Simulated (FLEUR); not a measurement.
# Magnetic state of MnNi3 from several starts

A self-consistent run ends on one state, which hangs on the start. Several orders of MnNi3 are started in FLEUR and their energies compared.

Program: FLEUR MaX-R8.1. Level of theory: PBEsol; all-electron FLAPW, Dirac cores, scalar-relativistic bands. Results are calculated unless marked as measured.

## Step 1: The structure

It takes space group Pm-3m (No. 221, cubic). Conventional cell: a = 3.593 Å, b = 3.593 Å, c = 3.593 Å, α = 90.00°, β = 90.00°, γ = 90.00°. Nearest to Mn lie 12 Ni at 2.54 Å. Ni has 4 Mn at 2.54 Å and 8 Ni at 2.54 Å nearest. Farther neighbours are not listed.

As a file:

```cif
data_structure
_symmetry_space_group_name_H-M 'P 1'
_symmetry_Int_Tables_number 1
_cell_length_a 3.5930
_cell_length_b 3.5930
_cell_length_c 3.5930
_cell_angle_alpha 90.000
_cell_angle_beta 90.000
_cell_angle_gamma 90.000
_cell_volume 46.38
loop_
_atom_site_label
_atom_site_type_symbol
_atom_site_fract_x
_atom_site_fract_y
_atom_site_fract_z
_atom_site_occupancy
Mn1 Mn 0.00000 0.00000 0.00000 1
Ni2 Ni 0.00000 0.50000 0.50000 1
Ni3 Ni 0.50000 0.00000 0.50000 1
Ni4 Ni 0.50000 0.50000 0.00000 1
```

## Step 2: Start 1: ferro ++++

The parallel start is the test of whether parallel moments hold.

inpgen writes inp.xml from crystal.txt; cutoffs, mixing, functional, smearing and local orbitals are then set in the file. The k list default-1 (kpts.xml, not shown) is a Γ-centred 8×8×8 mesh; where the ranks do not divide the number of points, some are split in two of half the weight.

File inp.xml:

```
<?xml version="1.0" encoding="UTF-8" standalone="no"?>
<fleurInput fleurInputVersion="0.39">
   <comment>
      MnNi3
   </comment>
   <calculationSetup>
      <cutoffs Kmax="3.6" Gmax="10.8" GmaxXC="10.8" numbands="0"/>
      <scfLoop itmax="90" minDistance="0.00002" maxIterBroyd="15" imix="Anderson" alpha="0.05" precondParam="0.0" spinf="2.0" sdNocoIR="T"/>
      <coreElectrons ctail="T" frcor="F" kcrel="0" coretail_lmax="0"/>
      <xcFunctional name="PBEs" relativisticCorrections="F"/>
      <magnetism jspins="2"/>
      <soc l_soc="F" theta="0.0" phi="0.0" spav="F"/>
      <expertModes spex="0" secvar="F"/>
      <geometryOptimization l_f="F" forcealpha="1.0" forcemix="BFGS" epsdisp="0.00001" epsforce="0.00001"/>
      <ldaU l_linMix="F" mixParam="0.05" spinf="1.0"/>
   </calculationSetup>
   <cell>
      <bzIntegration valenceElectrons="69.0" mode="hist" fermiSmearingEnergy="0.00110248">
         <kPointListSelection listName="default-1"/>
         <xi:include xmlns:xi="http://www.w3.org/2001/XInclude" href="kpts.xml"> </xi:include>
      </bzIntegration>
      <xi:include xmlns:xi="http://www.w3.org/2001/XInclude" href="sym.xml"> </xi:include>
      <bulkLattice scale="1.0">
         <bravaisMatrix>
            <row-1>    6.7897859656877992     0.0000000000000000     0.0000000000000000</row-1>
            <row-2>    0.0000000000000000     6.7897859656877992     0.0000000000000000</row-2>
            <row-3>    0.0000000000000000     0.0000000000000000     6.7897859656877992</row-3>
         </bravaisMatrix>
      </bulkLattice>
   </cell>
   <atomSpecies>
      <species name="Manganese 3.500" element="Mn" atomicNumber="25">
         <mtSphere radius="2.34" gridPoints="773" logIncrement="0.016"/>
         <atomicCutoffs lmax="8" lnonsphr="6"/>
         <electronConfig flipSpins="F">
            <coreConfig>(1s1/2) (2s1/2) (2p1/2) (2p3/2)</coreConfig>
            <valenceConfig>(3s1/2) (3p1/2) (3p3/2) (4s1/2) (3d3/2) (3d5/2)</valenceConfig>
            <stateOccupation state="(3d3/2)" spinUp="1.25" spinDown="0.75"/>
            <stateOccupation state="(3d5/2)" spinUp="3.0" spinDown="0.0"/>
         </electronConfig>
         <energyParameters s="4" p="4" d="3" f="4"/>
         <lo type="SCLO" l="0" n="3" eDeriv="0"/>
         <lo type="SCLO" l="1" n="3" eDeriv="0"/>
      </species>
      <species name="Nickel (Ni1.001" element="Ni" atomicNumber="28">
         <mtSphere radius="2.34" gridPoints="773" logIncrement="0.016"/>
         <atomicCutoffs lmax="8" lnonsphr="6"/>
         <electronConfig flipSpins="F">
            <coreConfig>(1s1/2) (2s1/2) (2p1/2) (2p3/2)</coreConfig>
            <valenceConfig>(3s1/2) (3p1/2) (3p3/2) (4s1/2) (3d3/2) (3d5/2)</valenceConfig>
            <stateOccupation state="(3d3/2)" spinUp="1.6" spinDown="1.6"/>
            <stateOccupation state="(3d5/2)" spinUp="2.9005" spinDown="1.8995"/>
         </electronConfig>
         <energyParameters s="4" p="4" d="3" f="4"/>
         <lo type="SCLO" l="0" n="3" eDeriv="0"/>
         <lo type="SCLO" l="1" n="3" eDeriv="0"/>
      </species>
   </atomSpecies>
   <atomGroups>
      <atomGroup species="Manganese 3.500">
         <relPos label="                   1">.0000000000 .0000000000 .0000000000</relPos>
         <force calculate="T" relaxXYZ="TTT"/>
      </atomGroup>
      <atomGroup species="Nickel (Ni1.001">
         <relPos label="                   2">.0000000000 1.000/2.000 1.000/2.000</relPos>
         <relPos label="                   3">1.000/2.000 .0000000000 1.000/2.000</relPos>
         <relPos label="                   4">1.000/2.000 1.000/2.000 .0000000000</relPos>
         <force calculate="T" relaxXYZ="TTT"/>
      </atomGroup>
   </atomGroups>
   <output dos="F" band="F" slice="F">
      <bandDOS minEnergy="-.5*Htr" maxEnergy="0.5*Htr" sigma="0.015" storeEVData="T"/>
      <plotting iplot="0" polar="F">
         <plot TwoD="T" vec1="  1.0  0.0  0.0" vec2="  0.0  1.0  0.0" vec3="  0.0  0.0  1.0" zero="  0.0  0.0  0.0" file="plot"/>
      </plotting>
      <moessbauerParams electricFieldGradient="F" isomerShift="F" coreHyperfine="F" valenceHyperfine="F"/>
   </output>
</fleurInput>
```

File crystal.txt:

```
MnNi3
&input film=F cartesian=F /
3.59300000000  0.00000000000  0.00000000000
0.00000000000  3.59300000000  0.00000000000
0.00000000000  0.00000000000  3.59300000000
1.8897261246
1.0 1.0 1.0

4
25 0.00000000000  0.00000000000  0.00000000000 : 3.500
28 0.00000000000  0.50000000000  0.50000000000 : 1.001
28 0.50000000000  0.00000000000  0.50000000000 : 1.001
28 0.50000000000  0.50000000000  0.00000000000 : 1.001

&kpt div1=8 div2=8 div3=8 gamma=T /
```

Command:

```
$ OMP_NUM_THREADS=1 inpgen -f crystal.txt > inpgen.log  # inp.xml is then edited as shown
$ OMP_NUM_THREADS=1 mpirun -n 4 fleur_MPI > fleur.log
```

The program printed:

```text
Welcome to FLEUR        (www.flapw.de)
      MaX-Release 8.1          (www.max-centre.eu)

 ========== k-point set info ==========
 Selected k-point list: default-1
 k-point list type: mesh
 0 x 0 x 0
 Number of k points: 36

 ------------Calculation Setup---------------------------
 Number of MPI-tasks      :            4
 Number of PE/node        :            4
 Number of OMP-threads    :            1
 k-points in parallel     :            4
 pe's per k-point         :            1
 No of k-point loops      :            9
 Eigenvalue solver        :       lapack
 Number of basis functions:          304
 Approximate size of matrices (H+S) per k-point:         0.001 GB
 --------------------------------------------------------
 Iteration:     1   Distance:      22.09083469 me/bohr^3
 Iteration:     2   Distance:      11.08942305 me/bohr^3
 Iteration:     3   Distance:      10.17271164 me/bohr^3
 Iteration:     4   Distance:       5.13923498 me/bohr^3
 Iteration:     5   Distance:       3.90803661 me/bohr^3
 Iteration:     6   Distance:       1.28628181 me/bohr^3
 Iteration:     7   Distance:       1.60239497 me/bohr^3
 Iteration:     8   Distance:       1.37213164 me/bohr^3
 Iteration:     9   Distance:       0.58160797 me/bohr^3
 Iteration:    10   Distance:       0.35413031 me/bohr^3
 Iteration:    11   Distance:       0.20994218 me/bohr^3
 Iteration:    12   Distance:       0.10719150 me/bohr^3
 Iteration:    13   Distance:       0.06071917 me/bohr^3
 Iteration:    14   Distance:       0.00768630 me/bohr^3
 Iteration:    15   Distance:       0.00978121 me/bohr^3
 Iteration:    16   Distance:       0.00816132 me/bohr^3
 Iteration:    17   Distance:       0.00767101 me/bohr^3
 Iteration:    18   Distance:       0.00457696 me/bohr^3
 Iteration:    19   Distance:       0.00226599 me/bohr^3
 Iteration:    20   Distance:       0.00072212 me/bohr^3
 Iteration:    21   Distance:       0.00079123 me/bohr^3
 Iteration:    22   Distance:       0.00009941 me/bohr^3
 Iteration:    23   Distance:       0.00002209 me/bohr^3
 Iteration:    24   Distance:       0.00002207 me/bohr^3
 Iteration:    25   Distance:       0.00000343 me/bohr^3

 ********************************************************************
 Run finished successfully
 Stop message:
   all done
 ********************************************************************

--- out.xml (last complete iteration) ---
<iteration numberForCurrentRun="   25" overallNumber="   25">
         <energyParameters units="Htr">
            <atomicEP atomType="1" spin="1" branch="4s" branchLowest="-2.63" branchHighest="1.83" value="0.1563450340"/>
            <atomicEP atomType="1" spin="1" branch="4p" branchLowest="-1.47" branchHighest="2.38" value="0.2844408060"/>
            <atomicEP atomType="1" spin="1" branch="3d" branchLowest="-9.99" branchHighest="0.37" value="0.2287019677"/>
            <atomicEP atomType="1" spin="1" branch="4f" branchLowest="-9.99" branchHighest="3.29" value="0.5925560304"/>
            <loAtomicEP atomType="1" spin="1" branch="3s" branchLowest="-26.76" branchHighest="-2.63" value="-2.6432749463"/>
            <loAtomicEP atomType="1" spin="1" branch="3p" branchLowest="-22.59" branchHighest="-1.47" value="-1.4992852753"/>
            <atomicEP atomType="2" spin="1" branch="4s" branchLowest="-3.48" branchHighest="1.54" value="0.1793615465"/>
            <atomicEP atomType="2" spin="1" branch="4p" branchLowest="-2.03" branchHighest="2.13" value="0.3232978298"/>
            <atomicEP atomType="2" spin="1" branch="3d" branchLowest="-9.99" branchHighest="0.33" value="0.2354670683"/>
            <atomicEP atomType="2" spin="1" branch="4f" branchLowest="-9.99" branchHighest="3.50" value="0.6457940482"/>
            <loAtomicEP atomType="2" spin="1" branch="3s" branchLowest="-35.45" branchHighest="-3.48" value="-3.4845160410"/>
            <loAtomicEP atomType="2" spin="1" branch="3p" branchLowest="-30.42" branchHighest="-2.03" value="-2.0345204203"/>
            <atomicEP atomType="1" spin="2" branch="4s" branchLowest="-2.50" branchHighest="1.94" value="0.1829218992"/>
            <atomicEP atomType="1" spin="2" branch="4p" branchLowest="-1.35" branchHighest="2.48" value="0.3050558715"/>
            <atomicEP atomType="1" spin="2" branch="3d" branchLowest="-9.99" branchHighest="0.50" value="0.3238823746"/>
            <atomicEP atomType="1" spin="2" branch="4f" branchLowest="-9.99" branchHighest="3.40" value="0.6084065649"/>
            <loAtomicEP atomType="1" spin="2" branch="3s" branchLowest="-26.71" branchHighest="-2.50" value="-2.5127210299"/>
            <loAtomicEP atomType="1" spin="2" branch="3p" branchLowest="-22.55" branchHighest="-1.35" value="-1.3712978280"/>
            <atomicEP atomType="2" spin="2" branch="4s" branchLowest="-3.45" branchHighest="1.55" value="0.1710827671"/>
            <atomicEP atomType="2" spin="2" branch="4p" branchLowest="-2.00" branchHighest="2.14" value="0.3128957673"/>
            <atomicEP atomType="2" spin="2" branch="3d" branchLowest="-9.99" branchHighest="0.35" value="0.2548775526"/>
            <atomicEP atomType="2" spin="2" branch="4f" branchLowest="-9.99" branchHighest="3.51" value="0.6339992686"/>
            <loAtomicEP atomType="2" spin="2" branch="3s" branchLowest="-35.43" branchHighest="-3.45" value="-3.4565097667"/>
            <loAtomicEP atomType="2" spin="2" branch="3p" branchLowest="-30.41" branchHighest="-2.00" value="-2.0073389383"/>
         </energyParameters>
         <bandgap value="0.0023729498" units="eV"/>
         <sumValenceSingleParticleEnergies value="-62.5909801659" units="Htr"/>
         <FermiEnergy value="0.3052665100" units="Htr"/>
         <valenceDensity>
            <mtCharges spin="1">
               <mtCharge atomType="1" total="8.5317663" s="1.1916163" p="3.1742140" d="4.1458408" f="0.0153209"/>
               <mtCharge atomType="2" total="8.9094286" s="1.2294731" p="3.2093071" d="4.4501754" f="0.0153217"/>
            </mtCharges>
            <mtCharges spin="2">
               <mtCharge atomType="1" total="5.2327633" s="1.1729070" p="3.1613567" d="0.8776118" f="0.0161302"/>
               <mtCharge atomType="2" total="8.3322692" s="1.2464234" p="3.2344068" d="3.8357915" f="0.0118990"/>
            </mtCharges>
            <spinDependentCharge spin="1" total="36.9984381" interstitial="1.7383860" mtSpheres="35.2600521"/>
            <spinDependentCharge spin="2" total="32.0015619" interstitial="1.7719911" mtSpheres="30.2295708"/>
            <totalCharge value="69.0000000000"/>
         </valenceDensity>
         <coreStates atomType="     1" atomicNumber=" 25" spin="1" kinEnergy="    526.0300625731" eigValSum="   -329.9541692527" lostElectrons=" 0.000000">
            <state n="1" l="0" j="0.5" energy="-235.4139399027" weight="1.0000000000"/>
            <state n="2" l="0" j="0.5" energy="-26.7632340408" weight="1.0000000000"/>
            <state n="2" l="1" j="0.5" energy="-22.8470773252" weight="1.0000000000"/>
            <state n="2" l="1" j="1.5" energy="-22.4649589920" weight="2.0000000000"/>
         </coreStates>
         <coreStates atomType="     1" atomicNumber=" 25" spin="2" kinEnergy="    526.6146174118" eigValSum="   -329.7710394207" lostElectrons=" 0.000000">
            <state n="1" l="0" j="0.5" energy="-235.4140819594" weight="1.0000000000"/>
            <state n="2" l="0" j="0.5" energy="-26.7075048946" weight="1.0000000000"/>
            <state n="2" l="1" j="0.5" energy="-22.8053244191" weight="1.0000000000"/>
            <state n="2" l="1" j="1.5" energy="-22.4220640738" weight="2.0000000000"/>
         </coreStates>
         <coreStates atomType="     2" atomicNumber=" 28" spin="1" kinEnergy="    676.3729127225" eigValSum="   -427.5597843909" lostElectrons=" 0.000000">
            <state n="1" l="0" j="0.5" energy="-300.8421091203" weight="1.0000000000"/>
            <state n="2" l="0" j="0.5" energy="-35.4453530936" weight="1.0000000000"/>
            <state n="2" l="1" j="0.5" energy="-30.8517469088" weight="1.0000000000"/>
            <state n="2" l="1" j="1.5" energy="-30.2102876341" weight="2.0000000000"/>
         </coreStates>
         <coreStates atomType="     2" atomicNumber=" 28" spin="2" kinEnergy="    676.5150700382" eigValSum="   -427.5118937220" lostElectrons=" 0.000000">
            <state n="1" l="0" j="0.5" energy="-300.8422019620" weight="1.0000000000"/>
            <state n="2" l="0" j="0.5" energy="-35.4306321556" weight="1.0000000000"/>
            <state n="2" l="1" j="0.5" energy="-30.8408990583" weight="1.0000000000"/>
            <state n="2" l="1" j="1.5" energy="-30.1990802731" weight="2.0000000000"/>
         </coreStates>
         <allElectronCharges>
            <spinDependentCharge spin="1" total="56.9984381" interstitial="1.7383860" mtSpheres="55.2600521"/>
            <spinDependentCharge spin="2" total="52.0015619" interstitial="1.7719911" mtSpheres="50.2295708"/>
            <totalCharge value="109.0000000003"/>
         </allElectronCharges>
         <magneticMomentsInMTSpheres units="muBohr">
            <globalMagMoment atomType="1" vec="0.00000   0.00000   3.29900"/>
            <localMagMoment atomType="1" vec="0.00000   0.00000   3.29900"/>
            <globalMagMoment atomType="2" vec="0.00000   0.00000   0.57716"/>
            <localMagMoment atomType="2" vec="0.00000   0.00000   0.57716"/>
         </magneticMomentsInMTSpheres>
         <moessbauerParams unitsHFF="kG" unitsIS="e/bohr^3" unitsEFG="Htr/bohr^2">
         </moessbauerParams>
         <totalEnergy value="    -5716.2244259886" units="Htr">
            <sumOfEigenvalues value="    -3287.5312231781">
               <coreElectrons value="-3224.9402430122"/>
               <valenceElectrons value="-62.5909801659"/>
            </sumOfEigenvalues>
            <densityCoulombPotentialIntegral value="-8778.1687925847"/>
            <densityEffectivePotentialIntegral value="-9090.0744306876"/>
            <chargeDenXCDenIntegral value="-238.0486743175"/>
            <FockExchangeEnergyValence value="0.0000000000"/>
            <FockExchangeEnergyCore value="0.0000000000"/>
            <atomTypeDependentContributions atomType="1">
               <electronNucleiInteractionDifferentMTs value="1379.7418318127"/>
               <MadelungTerm value="-10.1547385363"/>
            </atomTypeDependentContributions>
            <atomTypeDependentContributions atomType="2">
               <electronNucleiInteractionDifferentMTs value="5474.5265915605"/>
               <MadelungTerm value="-27.2114009788"/>
            </atomTypeDependentContributions>
            <tkbTimesEntropy value="0.0003784372"/>
            <freeEnergy value="-5716.2248044259"/>
            <extrapolationTo0K value="-5716.2246152072"/>
         </totalEnergy>
         <densityConvergence units="me/bohr^3">
            <chargeDensity spin="1" distance="0.0000024851"/>
            <chargeDensity spin="2" distance="0.0000019277"/>
            <overallChargeDensity distance="0.0000028264"/>
            <spinDensity distance="0.0000034344"/>
         </densityConvergence>
      </iteration>
```

Elapsed: 18 s, on 4 MPI ranks of Intel Xeon 6975P-C (Granite Rapids), shared host; peak memory 0.24 GiB.

Spin moment in the muffin-tin sphere by atom:

```csv
atom,spin moment in the muffin-tin sphere (μB)
Mn1,3.30
Ni2,0.58
Ni3,0.58
Ni4,0.58
```

Read from the output:

* free energy: -155546.4010 eV
* program's band gap on this mesh (in a metal only a level spacing): 0.002373 eV
* magnetization: 4.997 μB
* final state: ferromagnetic

After 25 cycles the largest moment stands at 3.30 μB.

[end of part 1 of 3]

[Logs and program files are shortened in this print: banners, set-up blocks, solver, clock and traceback lines can be left out without a mark of their own.]

[Logs are printed without paths, hosts, clocks, repeated set-up lines and the standing remarks that a program may print on its own settings, such as how far it seeks lower states.]

[Hosts, paths, dates, database ids (printed as entryN), source tags and the programs' standing remarks are cut or masked in the printed files.]

[Where a cell is said to come from a database of computed structures, the database is the Materials Project.]
